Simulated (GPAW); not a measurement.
# A GW run on CrTe2 (2H monolayer) in GPAW, with inputs changed

Aim: change inputs of a GW run on CrTe2 (2H monolayer) and see what moves.

Calculated with GPAW 26.7.0; PBE and many-body steps on it, plane waves.

### Step 1. The structure

The cell holds 3 atoms: 1 Cr and 2 Te. Its edges and angles: a = 3.469 Å, b = 3.469 Å, c = 14.600 Å, α = 90.0°, β = 90.0°, γ = 120.0°. Vacuum lies along c.

Coordinates:

```
Cr Te
1.0
     3.46915    0.00000    0.00000
    -1.73457    3.00437    0.00000
     0.00000    0.00000   14.60000
Cr Te
1 2
Direct
  0.33333 0.66667 0.50000
  0.66667 0.33333 0.61678
  0.66667 0.33333 0.38322
```

The structure was relaxed with PBE. The runs that relaxed it are not among those shown. Spin-orbit coupling is left out unless a step names it.

### Step 2. Base

This step: GPAW 26.7.0; G0W0 on PBE, plane waves, PAW.

G0W0 replaces the xc potential by the self-energy, built once from these orbitals. Only a window of levels is corrected, while the sums run over the empty bands that the input names.

File run.py:

```python
import json
import numpy as np
from gpaw.mpi import world
from gpaw.response.g0w0 import G0W0

gw = G0W0('full.gpw',
    filename='gw',
    kpts=[0, 9],
    bands=(7, 11),
    ecut=24,
    nbands=40,
    truncation='2D',
    integrate_gamma='sphere',
    q0_correction=True,
    frequencies={'type': 'nonlinear', 'domega0': 0.15, 'omega2': 15.0},
    eta=0.1,
    nblocksmax=True)
gw.calculate()
res = {mode: {k: v for k, v in r.items() if k != 'sigma_eskwn'}
       for mode, r in gw.all_results.items()}

if world.rank == 0:
    with open('result.json', 'w') as f:
        json.dump(res, f, default=lambda x: x.tolist())
```

Started as:

```bash
mpirun -n 4 gpaw python run.py
```

Numbers of over 12 decimals in the logs are rounded to 6 here.

Log:

```text
Using integrator: PointIntegrator
NonLinearFrequencyDescriptor(from 0.000 to 31.339 eV, 113 points)
Nonperiodic BCs:  [False False  True]
Using integrator: PointIntegrator
NonLinearFrequencyDescriptor(from 0.000 to 31.339 eV, 113 points)
Nonperiodic BCs:  [False False  True]
Applying analytical 2D correction to W:
    Evaluating Gamma point contribution to W on a 13x13x1 grid
  ___  _ _ _
 |   || | | |
 | | || | | |
 |__ ||_____|
 |___|

BZ k-points: Symmetries present (total): 12

  [... matrices ...]
144 k-points: 12 x 12 x 1 Monkhorst-Pack grid + [1/24,1/24,0.000000]
19 k-points in the irreducible part of the Brillouin zone
       k-points in crystal coordinates                weights
   0:    -0.00000000   -0.00000000    0.00000000          1/144
   1:     0.08333333   -0.00000000    0.00000000          6/144
   2:     0.16666667   -0.08333333    0.00000000          6/144
   3:     0.16666667   -0.00000000    0.00000000          6/144
   4:     0.25000000   -0.08333333    0.00000000         12/144
   5:     0.25000000   -0.00000000    0.00000000          6/144
   6:     0.33333333   -0.16666667    0.00000000          6/144
   7:     0.33333333   -0.08333333    0.00000000         12/144
   8:     0.33333333   -0.00000000    0.00000000          6/144
   9:     0.33333333    0.33333333    0.00000000          2/144
          ...
  18:     0.50000000    0.50000000    0.00000000          3/144

Distributing spins, k-points and bands (1 x 2 x 4) over 1 process
Number of blocks: 4

Quasi particle states:
k-points (IBZ indices): [0, 9]
Band range: (7, 11)
  [... matrices ...]
Computational parameters:
Plane wave cut-off: 24 eV
Number of bands: 40
Coulomb cutoff: 2D
Broadening: 0.1 eV

fxc modes: GW
Kernel: RPA
Using full-frequency real axis integration
Summing all q:

Calculating screened Coulomb potential
2D Coulomb truncation
NonLinearFrequencyDescriptor(from 0.000 to 31.339 eV, 113 points)
Removing empty qpoint cache files...

Calculating chi0 body with:
    Ground state adapter containing:
    Number of spins: 1
    Number of kpoints: 144
    Number of irreducible kpoints: 19
    Number of completely occupied states: 9
    Number of partially occupied states: 9
    Occupied states memory: 3.20361328125 M / cpu

    Linear response parametrization:
    q_c: [-2.0816681711721685e-17, -2.0816681711721685e-17, 0.0]
    Number of frequency points: 113
    Planewave cutoff: 24.0
    Number of bands: 40
    Number of planewaves: 53
    Broadening (eta): 0.1
    comm.size: 4
    kncomm.size: 1
    blockcomm.size: 4

    Memory estimate of potentially large arrays:
        chi0_wGG: 1.210850 M / cpu
Integrating chi0 body.

Symmetries of q_c:
    Direct symmetries (Uq -> q): 12
    Indirect symmetries (TUq -> q): 12
In total 24 allowed symmetries.

  [... matrices ...]
19 groups of equivalent kpoints. 86.805556% reduction.

Integral kind: spectral function
Integrating chi0 head and wings.

Symmetries of q_c:
    Direct symmetries (Uq -> q): 12
    Indirect symmetries (TUq -> q): 12
In total 24 allowed symmetries.

  [... matrices ...]
19 groups of equivalent kpoints. 86.805556% reduction.

Integral kind: spectral function wings

Calculating chi0 body with:
    Ground state adapter containing:
    Number of spins: 1
    Number of kpoints: 144
    Number of irreducible kpoints: 19
    Number of completely occupied states: 9
    Number of partially occupied states: 9
[... the further q-points ...]

Results:
f:      Occupation numbers
eps:     KS-eigenvalues [eV]
vxc:     KS vxc [eV]
exx:     Exact exchange [eV]
sigma:   Self-energies [eV]
dsigma:  Self-energy derivatives
Z:       Renormalization factors
qp:      QP-energies [eV]

k-point 0 (0): (-0.000, -0.000, 0.000)                GW
band       f     eps     vxc     exx   sigma  dsigma       Z      qp
                                                                   GW
   7   1.000   0.270 -23.029 -23.412   2.078  -0.545   0.647   1.367
   8   1.000   0.628 -21.969 -22.065   1.607  -0.594   0.627   1.575
   9   0.000   4.057 -17.789 -13.242  -2.612  -0.455   0.687   5.387
  10   0.000   4.057 -17.789 -13.242  -2.612  -0.455   0.687   5.387

k-point 1 (9): (0.333, 0.333, 0.000)                GW
band       f     eps     vxc     exx   sigma  dsigma       Z      qp
                                                                   GW
   7   1.000  -0.349 -18.690 -20.392   2.773  -0.555   0.643   0.340
   8   1.000   0.899 -23.475 -22.756   1.006  -0.592   0.628   1.983
   9   0.000   1.426 -24.641 -19.768  -2.455  -0.634   0.612   2.907
  10   0.000   2.162 -22.431 -17.448  -2.723  -0.540   0.649   3.630
```

Wall time 2 min (4 MPI ranks of Arm Neoverse V1, shared host); peak memory 2.2 GiB; 7.9 min of CPU time.

This step gave:

- G0W0 gap on the points computed: 0.9236 eV
- least direct G0W0 gap on the computed points: 0.9236 eV
- Z at the valence top: 0.6283
- Z at the conduction bottom: 0.6121
- starting gap on the mesh: 0.5275 eV
- k of the valence top: 0.3333, 0.3333, 0
- k of the conduction bottom: 0.3333, 0.3333, 0

The gap on the mesh goes from 0.53 eV to 0.92 eV, a correction of +0.40 eV.

### Step 3. Point outside the list

Edit run.py of step 2 so:

```diff
@@ -7,6 +7,6 @@
     filename='gw',
-    kpts=[0, 9],
+    kpts=[24],
     bands=(7, 11),
-    ecut=24,
-    nbands=40,
+    ecut=32,
+    nbands=62,
     truncation='2D',
```

Started as:

```bash
mpirun -n 4 gpaw python run.py
```

Log:

```text
Using integrator: PointIntegrator
NonLinearFrequencyDescriptor(from 0.000 to 39.532 eV, 127 points)
Nonperiodic BCs:  [False False  True]
Using integrator: PointIntegrator
NonLinearFrequencyDescriptor(from 0.000 to 39.532 eV, 127 points)
Nonperiodic BCs:  [False False  True]
Applying analytical 2D correction to W:
    Evaluating Gamma point contribution to W on a 13x13x1 grid
  ___  _ _ _
 |   || | | |
 | | || | | |
 |__ ||_____|
 |___|

--- the script ended with ---
IndexError: index 24 is out of bounds for axis 0 with size 19
```

Wall time 13 s (4 MPI ranks); peak memory 0.75 GiB.

The run stopped with an error after 13 s.

The program's words: IndexError: index 24 is out of bounds for axis 0 with size 19

The fault put into this input: point outside the list.

### Step 4. The runs together

Times are wall times on 4 MPI ranks of Arm Neoverse V1, shared host, good to a factor of about two.

```csv
run,mesh,bands,screening cutoff (eV),DFT gap (eV),gap on the mesh (eV),direct (eV),time
base,12×12×1,40,24,0.527,0.924,0.924,2 min
```

### Step 5. What came out

```json
{"base": "0.924 eV", "known limits": "not at the basis limit; no spin polarisation; d states lean on the start; no spin-orbit coupling"}
```

In words: Bands and cutoff are finite, so the gap is not at the basis limit. The miss can reach some tenths of an eV and take either sign; the mesh is an error of its own. These stock PAW sets were not made for GW; the filled d or f shell of Te lies in the frozen core, which bears on start and correction. In the G0W0 run levels were corrected at 2 k points alone, so a gap called «on the mesh» is the least over those, and an edge elsewhere would be missed. Mesh or cutoff lie under what a gap needs, so these runs test behaviour and cost; their gaps are not to be quoted. The runs have no spin polarisation. For a closed low-spin shell that is the natural state; where a d or f shell is open it is a constraint, and the gap is then not the crystal's own. With d states at the gap, one-shot GW leans hard on its start. The many-body steps are scalar-relativistic: spin-orbit coupling is not in them.

[Paths, hosts, dates, memory and timing lines, banners, echoed tables and standing remarks are left out of the program output.]

[Logs are printed without paths, hosts, clocks, repeated set-up lines and the standing remarks that a program may print on its own settings, such as how far it seeks lower states.]

[Runs of the session that timed out or met a known fault of the program may be left out.]

[Hosts, paths, dates, database ids (printed as entryN), source tags and the programs' standing remarks are cut or masked in the printed files.]
